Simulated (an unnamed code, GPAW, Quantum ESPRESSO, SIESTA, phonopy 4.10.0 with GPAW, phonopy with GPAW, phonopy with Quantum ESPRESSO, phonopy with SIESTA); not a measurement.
# CaTa (Pm-3m): frozen phonons in the unit cell, part 2 of 3

Wanted: relaxed cell and Γ modes of CaTa (Pm-3m), from more than one program.

Quantum ESPRESSO 7.5; DFT PBE, scalar-relativistic, plane waves, JTH PAW pseudopotentials (first level; the others are named where they enter).

So far, highest optical zone-centre mode (no LO-TO term) (cm⁻¹): step 5 (force constants by phonopy, Quantum ESPRESSO PBE (own cell)) 202.

The structure was built from a prototype and need not be the compound's stable phase.

## 8. Force constants by phonopy, GPAW PBE (own cell)

Level of this step: DFT PBE, scalar-relativistic, plane waves, GPAW PAW setups (phonopy 4.10.0 with GPAW).

The input, phonons.py:

```python
import numpy as np
import phonopy

ph = phonopy.load('phonopy_disp.yaml', produce_fc=False, is_nac=False)
f = np.load('forces.npy')
ph.forces = f - f.mean(axis=1, keepdims=True)
ph.produce_force_constants()
ph.symmetrize_force_constants()
ph.run_qpoints([[0, 0, 0]])
print('THz', np.round(ph.qpoints.frequencies[0], 3))
ph.set_irreps([0, 0, 0], degeneracy_tolerance=0.05)
ph.show_irreps()
```

Command:

```console
> python phonons.py
```

What it wrote:

```text
THz [0.    0.    0.    6.022 6.022 6.022]

-------------------------------
  Irreducible representations
-------------------------------
q-point: [0. 0. 0.]
Point group: m-3m
Point group at q-point: m-3m

Original rotation matrices:

     1         2         3         4         5         6
 --------  --------  --------  --------  --------  --------
  1  0  0  -1  0  0   0 -1  0   0  1  0  -1  0  0   1  0  0
  0  1  0   0 -1  0   1  0  0  -1  0  0   0 -1  0   0  1  0
  0  0  1   0  0 -1   0  0  1   0  0 -1   0  0  1   0  0 -1

     7         8         9        10        11        12
 --------  --------  --------  --------  --------  --------
  0  1  0   0 -1  0   1  0  0  -1  0  0   0 -1  0   0  1  0
 -1  0  0   1  0  0   0 -1  0   0  1  0  -1  0  0   1  0  0
  0  0  1   0  0 -1   0  0 -1   0  0  1   0  0 -1   0  0  1

    13        14        15        16        17        18
 --------  --------  --------  --------  --------  --------
 -1  0  0   1  0  0   0  1  0   0 -1  0   0  0  1   0  0 -1
  0  1  0   0 -1  0   1  0  0  -1  0  0   1  0  0  -1  0  0
  0  0 -1   0  0  1   0  0 -1   0  0  1   0  1  0   0 -1  0

    19        20        21        22        23        24
 --------  --------  --------  --------  --------  --------
  0  0  1   0  0 -1   0  0  1   0  0 -1   0  0  1   0  0 -1
  0 -1  0   0  1  0  -1  0  0   1  0  0   0  1  0   0 -1  0
  1  0  0  -1  0  0   0 -1  0   0  1  0  -1  0  0   1  0  0

    25        26        27        28        29        30
 --------  --------  --------  --------  --------  --------
  0  0 -1   0  0  1   0  0 -1   0  0  1   0  0 -1   0  0  1
  1  0  0  -1  0  0   0 -1  0   0  1  0  -1  0  0   1  0  0
  0 -1  0   0  1  0  -1  0  0   1  0  0   0  1  0   0 -1  0

    31        32        33        34        35        36
 --------  --------  --------  --------  --------  --------
  0  0 -1   0  0  1   0  1  0   0 -1  0   1  0  0  -1  0  0
[...]
37        38        39        40        41        42
 --------  --------  --------  --------  --------  --------
[...]
43        44        45        46        47        48
 --------  --------  --------  --------  --------  --------
[...]
Transformation matrix:

 1.000  0.000  0.000
 0.000  1.000  0.000
 0.000  0.000  1.000

Rotation matrices after transformation matrix:

     E         i        C4        S4       C4^2       sgh
 --------  --------  --------  --------  --------  --------
[...]
C4        S4       C4^2       sgh       C2        sgd
 --------  --------  --------  --------  --------  --------
[...]
C4^2       sgh       C2        sgd       C3        S6
 --------  --------  --------  --------  --------  --------
[...]
C2        sgd       C3        S6        C4        S4
 --------  --------  --------  --------  --------  --------
[...]
C3        S6        C2        sgd       C3        S6
 --------  --------  --------  --------  --------  --------
[...]
C4        S4        C3        S6        C4        S4
 --------  --------  --------  --------  --------  --------
[...]
0  1  0   0 -1  0   0  0  1   0  0 -1   0  0  1   0  0 -1
  1  0  0  -1  0  0   1  0  0  -1  0  0   0 -1  0   0  1  0

    C3        S6        C2        sgd       C3        S6
 --------  --------  --------  --------  --------  --------
  0 -1  0   0  1  0  -1  0  0   1  0  0   0 -1  0   0  1  0
  0  0  1   0  0 -1   0  0  1   0  0 -1   0  0 -1   0  0  1
 -1  0  0   1  0  0   0  1  0   0 -1  0   1  0  0  -1  0  0

    C2        sgd       C3        S6        C4        S4
 --------  --------  --------  --------  --------  --------
 -1  0  0   1  0  0   0  1  0   0 -1  0   1  0  0  -1  0  0
  0  0 -1   0  0  1   0  0 -1   0  0  1   0  0 -1   0  0  1
  0 -1  0   0  1  0  -1  0  0   1  0  0   0  1  0   0 -1  0

Character table:

  1 (   0.000): T1u
    ( 3,   0.0) ( 3, 180.0) ( 1,   0.0) ( 1, 180.0) ( 1, 180.0) ( 1,   0.0)
    ( 1,   0.0) ( 1, 180.0) ( 1, 180.0) ( 1,   0.0) ( 1, 180.0) ( 1,   0.0)
    ( 1, 180.0) ( 1,   0.0) ( 1, 180.0) ( 1,   0.0) ( 0,   0.0) ( 0,   0.0)
    ( 1, 180.0) ( 1,   0.0) ( 0,   0.0) ( 0,   0.0) ( 1,   0.0) ( 1, 180.0)
    ( 0,   0.0) ( 0,   0.0) ( 1, 180.0) ( 1,   0.0) ( 0,   0.0) ( 0,   0.0)
    ( 1,   0.0) ( 1, 180.0) ( 0,   0.0) ( 0,   0.0) ( 1,   0.0) ( 1, 180.0)
    ( 0,   0.0) ( 0,   0.0) ( 1, 180.0) ( 1,   0.0) ( 0,   0.0) ( 0,   0.0)
    ( 1, 180.0) ( 1,   0.0) ( 0,   0.0) ( 0,   0.0) ( 1,   0.0) ( 1, 180.0)

  4 (   6.022): T1u
    ( 3,   0.0) ( 3, 180.0) ( 1,   0.0) ( 1, 180.0) ( 1, 180.0) ( 1,   0.0)
    ( 1,   0.0) ( 1, 180.0) ( 1, 180.0) ( 1,   0.0) ( 1, 180.0) ( 1,   0.0)
    ( 1, 180.0) ( 1,   0.0) ( 1, 180.0) ( 1,   0.0) ( 0,   0.0) ( 0,   0.0)
    ( 1, 180.0) ( 1,   0.0) ( 0,   0.0) ( 0,   0.0) ( 1,   0.0) ( 1, 180.0)
    ( 0,   0.0) ( 0,   0.0) ( 1, 180.0) ( 1,   0.0) ( 0,   0.0) ( 0,   0.0)
    ( 1,   0.0) ( 1, 180.0) ( 0,   0.0) ( 0,   0.0) ( 1,   0.0) ( 1, 180.0)
    ( 0,   0.0) ( 0,   0.0) ( 1, 180.0) ( 1,   0.0) ( 0,   0.0) ( 0,   0.0)
    ( 1, 180.0) ( 1,   0.0) ( 0,   0.0) ( 0,   0.0) ( 1,   0.0) ( 1, 180.0)
```

Numbers from this step:

```yaml
highest_optical_zone_centre_mode_no_lo_to_term: 200.9 cm⁻¹
lowest_optical_zone_centre_mode: 200.9 cm⁻¹
```

No LO-TO term; unit eigenvectors of the mass-weighted matrix. Modes at Γ, with each element's share of the kinetic energy:

```
mode  frequency (cm⁻¹)  symmetry  Ca %  Ta %
   1               0.0       T1u    18    82
   2               0.0       T1u    18    82
   3               0.0       T1u    18    82
   4             200.9       T1u    82    18
   5             200.9       T1u    82    18
   6             200.9       T1u    82    18
```

The highest optical mode goes from 201.9 cm⁻¹ in the first level to 200.9 cm⁻¹, in a cell 0.8 % larger.

## 9. Side by side: Quantum ESPRESSO PBE JTH PAW 40 (own cell) and GPAW PBE 500 (own cell)

Modes are matched by rank at each shared wavevector, so modes of unlike symmetry can be paired where their order differs.

Numbers from this step:

```
root-mean-square difference : 1.07 cm⁻¹
largest difference          : 1.07 cm⁻¹
```

Mode numbers are those of the first run; the acoustic modes at Γ are left out. Frequencies side by side, by row:

```
q (reciprocal lattice)  mode  Quantum ESPRESSO PBE JTH PAW 40 (own cell) (cm⁻¹)  GPAW PBE 500 (own cell) (cm⁻¹)
                 0 0 0     4                                              201.9                           200.9
                 0 0 0     5                                              201.9                           200.9
                 0 0 0     6                                              201.9                           200.9
```

The largest difference on the solved modes is 1.07 cm⁻¹, 0.53 % of the first level's highest frequency.

## 10. Relaxing the cell, SIESTA PBE TZP

A level has its own equilibrium cell, which is sought here; levels that aren't relaxed below take the first one's cell. Strictly confined atomic orbitals (TZP) keep the basis small; forces then carry an error of the basis and a ripple from the real-space grid.

This step: DFT PBE, numerical atomic orbitals (TZP), PseudoDojo norm-conserving pseudopotentials converted to PSML (SIESTA 5.4.2).

The input, relax.py:

```python
import os
import numpy as np
from ase.io import read, write
from ase.units import Rydberg
from ase.calculators.siesta import Siesta
from ase.calculators.siesta.parameters import Species
from ase.constraints import FixSymmetry
from ase.optimize import BFGS
from ase.filters import FrechetCellFilter

def calculator(label):
    return Siesta(label='siesta', directory=label, command='mpirun -n 4 siesta < PREFIX.fdf > PREFIX.out', xc='PBE', basis_set='TZP',
                  energy_shift=0.01 * Rydberg, mesh_cutoff=800 * Rydberg, spin='non-polarized', pseudo_path=os.path.abspath('pseudo'), symlink_pseudos=True,
                  species=[Species(symbol=e, basis_set='TZP', pseudopotential=e + '.psml') for e in ['Ca', 'Ta']],
                  fdf_arguments={'kgrid.MonkhorstPack': ['12 0 0 0.0', '0 12 0 0.0', '0 0 12 0.0'], 'SCF.DM.Tolerance': 1e-6, 'MaxSCFIterations': 200, 'SCF.MustConverge': True,
                                 'ElectronicTemperature': '0.1 eV', 'SCF.Mixer.Weight': 0.2, 'SCF.Mixer.History': 8, 'Diag.ParallelOverK': True,
                                 'Grid.CellSampling': ['0.5 0.5 0.0', '0.5 0.0 0.5', '0.0 0.5 0.5']})

atoms = read('POSCAR')
atoms.set_constraint(FixSymmetry(atoms, symprec=1e-3))
atoms.calc = calculator('relax')
opt = BFGS(FrechetCellFilter(atoms), trajectory='relax.traj')
if not opt.run(fmax=0.002, steps=80):
    raise RuntimeError('relaxation not converged')
print('cell', atoms.cell.cellpar().round(4), 'volume per atom', round(atoms.get_volume() / len(atoms), 4))
```

The input, POSCAR:

```
Ca Ta
 1.0000000000000000
     3.6593027999999985    0.0000000000000000    0.0000000000000000
     0.0000000000000000    3.6593027999999985    0.0000000000000000
     0.0000000000000000    0.0000000000000000    3.6593027999999985
 Ca  Ta 
   1   1
Direct
  0.0000000000000000  0.0000000000000000  0.0000000000000000
  0.5000000000000000  0.5000000000000000  0.5000000000000000
```

Command:

```console
> python relax.py
```

What it wrote:

```text
[clock times left out]
Step          Energy          fmax
BFGS:    0    -2819.294594        1.319757
BFGS:    1    -2819.359907        0.989742
BFGS:    2    -2819.447497        0.056961
BFGS:    3    -2819.447800        0.003999
BFGS:    4    -2819.447800        0.000420
cell [ 3.8069  3.8069  3.8069 90.     90.     90.    ] volume per atom 27.5868
```

Relaxation path:

```
step  energy less that of the first step (eV)  volume (Å³)
   1                                   0.0000        49.00
   2                                  -0.0653        50.41
   3                                  -0.1529        54.87
   4                                  -0.1532        55.15
   5                                  -0.1532        55.17
```

```
conventional cell, symmetrised  before  after   change
                         a (Å)   3.659  3.807   +4.0 %
                         b (Å)   3.659  3.807   +4.0 %
                         c (Å)   3.659  3.807   +4.0 %
              volume (Å³/atom)   24.50  27.59  +12.6 %
```

The relaxed structure:

```cif
data_structure
_symmetry_space_group_name_H-M 'P 1'
_symmetry_Int_Tables_number 1
_cell_length_a 3.8069
_cell_length_b 3.8069
_cell_length_c 3.8069
_cell_angle_alpha 90.000
_cell_angle_beta 90.000
_cell_angle_gamma 90.000
_cell_volume 55.17
loop_
_atom_site_label
_atom_site_type_symbol
_atom_site_fract_x
_atom_site_fract_y
_atom_site_fract_z
_atom_site_occupancy
Ca1 Ca 0.00000 0.00000 0.00000 1
Ta2 Ta 0.50000 0.50000 0.50000 1
```

Numbers from this step:

| Quantity | Value |
| --- | --- |
| volume per atom | 27.59 Å³ |

Its volume is 12.6 % above that of the first level, more than one functional should allow: the basis or the potentials of one of the two are at fault.

## 11. Displaced cells, SIESTA PBE TZP (own cell)

The input, forces.py:

```python
import os
import numpy as np
from ase.io import read, write
from ase.units import Rydberg
from ase.calculators.siesta import Siesta
from ase.calculators.siesta.parameters import Species
from glob import glob

def calculator(label):
    return Siesta(label='siesta', directory=label, command='mpirun -n 4 siesta < PREFIX.fdf > PREFIX.out', xc='PBE', basis_set='TZP',
                  energy_shift=0.01 * Rydberg, mesh_cutoff=800 * Rydberg, spin='non-polarized', pseudo_path=os.path.abspath('pseudo'), symlink_pseudos=True,
                  species=[Species(symbol=e, basis_set='TZP', pseudopotential=e + '.psml') for e in ['Ca', 'Ta']],
                  fdf_arguments={'kgrid.MonkhorstPack': ['12 0 0 0.0', '0 12 0 0.0', '0 0 12 0.0'], 'SCF.DM.Tolerance': 1e-6, 'MaxSCFIterations': 200, 'SCF.MustConverge': True,
                                 'ElectronicTemperature': '0.1 eV', 'SCF.Mixer.Weight': 0.2, 'SCF.Mixer.History': 8, 'Diag.ParallelOverK': True,
                                 'Grid.CellSampling': ['0.5 0.5 0.0', '0.5 0.0 0.5', '0.0 0.5 0.5']})

forces = []
for name in sorted(glob('POSCAR-*')):
    atoms = read(name, format='vasp')
    atoms.calc = calculator(name.replace('POSCAR', 'disp'))
    forces.append(atoms.get_forces())
    print(name, 'energy', round(atoms.get_potential_energy(), 6), 'eV  largest force', round(float(abs(forces[-1]).max()), 5), 'eV/A', flush=True)
np.save('forces.npy', np.array(forces))
```

The input, POSCAR:

```
Ca Ta
 1.0000000000000000
     3.8069490000000008    0.0000000000000000    0.0000000000000000
     0.0000000000000000    3.8069490000000008    0.0000000000000000
     0.0000000000000000    0.0000000000000000    3.8069490000000008
 Ca  Ta 
   1   1
Direct
  0.0000000000000000  0.0000000000000000  0.0000000000000000
  0.4999999999999999  0.4999999999999999  0.4999999999999999
```

The input, displace.py:

```python
import phonopy
from phonopy.interface.calculator import read_crystal_structure, write_supercells_with_displacements

cell, info = read_crystal_structure('POSCAR', interface_mode='vasp')
ph = phonopy.Phonopy(cell, supercell_matrix=[1, 1, 1], primitive_matrix='P')
ph.generate_displacements(distance=0.02)
write_supercells_with_displacements('vasp', ph.supercell, ph.supercells_with_displacements)
ph.save('phonopy_disp.yaml')
print(len(ph.supercells_with_displacements), 'displaced supercells of', len(ph.supercell), 'atoms')
```

Command:

```console
> python displace.py
> python forces.py
```

What it wrote:

```text
POSCAR-001 energy -2819.337444 eV  largest force 0.1134 eV/A
POSCAR-002 energy -2819.337449 eV  largest force 0.11378 eV/A
```

Numbers from this step:

| Quantity | Value |
| --- | --- |
| net force left over, by displaced cell | 6.00e-5, 3.90e-4 eV/Å |

The largest force component is 0.11 eV/Å.

[end of part 2 of 3]

[Host names and launcher messages were left out of these logs when they were recorded.]

[Logs are printed without paths, hosts, clocks, repeated set-up lines and the standing remarks that a program may print on its own settings, such as how far it seeks lower states.]

[Hosts, paths, dates, database ids (printed as entryN), source tags and the programs' standing remarks are cut or masked in the printed files.]
